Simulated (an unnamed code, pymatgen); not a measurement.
**What cell gives these lines?**

The list is the powder pattern of one crystalline phase, taken with X-rays of λ = 0.2066 Å. Its formula is Fe2Co3O2.

The pattern is calculated, not measured: kinematic powder X-ray diffraction, neutral independent atoms without anomalous dispersion, Lorentz-polarisation factor of an unpolarised beam without monochromator (pymatgen; no thermal factor). In this Laue class inequivalent planes fall at the same angle; a line is named by one strong member, which may differ between radiations. Listed are lines of intensity 1 or more between 0° and 13°, the first 28.

| 2θ (°) | I |
| --- | --- |
| 2.965 | 25.7 |
| 3.249 | 62.3 |
| 3.509 | 2.8 |
| 4.782 | 19.1 |
| 5.137 | 13.3 |
| 5.627 | 56.5 |
| 5.782 | 16.7 |
| 5.932 | 100.0 |
| 6.080 | 2.0 |
| 6.500 | 27.7 |
| 7.020 | 85.5 |
| 7.387 | 4.5 |
| 7.622 | 1.0 |
| 7.737 | 25.1 |
| 8.072 | 1.6 |
| 8.073 | 3.9 |
| 8.287 | 3.2 |
| 8.498 | 5.1 |
| 8.903 | 4.1 |
| 9.100 | 1.3 |
| 9.101 | 1.4 |
| 9.387 | 8.3 |
| 9.572 | 31.4 |
| 9.757 | 4.0 |
| 10.022 | 1.7 |
| 10.110 | 14.7 |
| 10.285 | 21.7 |
| 10.539 | 2.9 |

**Task.** Index the lines, give the cell and say what the absences tell of the space group.

A cell with hexagonal axes accounts for every line: 1/d² = 4(h² + hk + k²)/(3a²) + l²/c². Least squares over the listed lines gives 4/(3a²) = 0.054359 and 1/c² = 0.008367 Å⁻².

| 2θ (°) | 1/d² obs | hkl | 1/d² calc |
| --- | --- | --- | --- |
| 2.965 | 0.06273 | 101 | 0.06273 |
| 3.249 | 0.07531 | 003 | 0.07530 |
| 3.509 | 0.08785 | 012 | 0.08783 |
| 4.782 | 0.16310 | 110 | 0.16308 |
| 5.137 | 0.18820 | 104 | 0.18823 |
| 5.627 | 0.22579 | 021 | 0.22580 |
| 5.782 | 0.23839 | 113 | 0.23838 |
| 5.932 | 0.25090 | 202 | 0.25090 |
| 6.080 | 0.26357 | 015 | 0.26353 |
| 6.500 | 0.30120 | 006 | 0.30121 |
| 7.020 | 0.35126 | 024 | 0.35131 |
| 7.387 | 0.38889 | 211 | 0.38888 |
| 7.622 | 0.41399 | 122 | 0.41398 |
| 7.737 | 0.42656 | 205 | 0.42661 |

(The table shows the first 14 lines; the rest index alike.) Cell: a = 4.953 Å, c = 10.932 Å; volume 232.2 Å³.

All indices obey -h+k+l=3n, so the lattice is rhombohedrally centred (R). The space group sets no further condition on zones or rows. Absences alone leave R3, R-3, R32, R3m and R-3m; intensities must choose among them.

In the model, 3 formula units of Fe2Co3O2 fill the cell, 11.1 Å³ a site, density 6.87 g/cm³.

The pattern was computed from this structure, Fe₂Co₃O₂, R-3m (no. 166):

| site | atom | x | y | z |
| --- | --- | --- | --- | --- |
| 9d | Co | 1/3 | 1/6 | 1/6 |
| 3b | Fe | 1/3 | 2/3 | 1/6 |
| 3a | Fe | 0 | 0 | 0 |
| 6c | O | 1/3 | 2/3 | 0.9422 |

A made-up structure: cell and coordinates come from a PBEsol relaxation of a made-up starting structure.

Measured cost of the runs behind these results (Fe2Co3O2), all on 4 threads of Arm Neoverse V2, shared host:

| program | run | level | atoms | k-mesh | cutoff | wall time |
| --- | --- | --- | --- | --- | --- | --- |
| pymatgen | X-ray powder pattern | – | – | – | – | 1.2 s |
| unnamed code | cell relaxation | PBEsol, spin-polarised | 7 | 8×8×8 | 420 eV | 3.2 min |

[A formula made up here can match a known compound.]
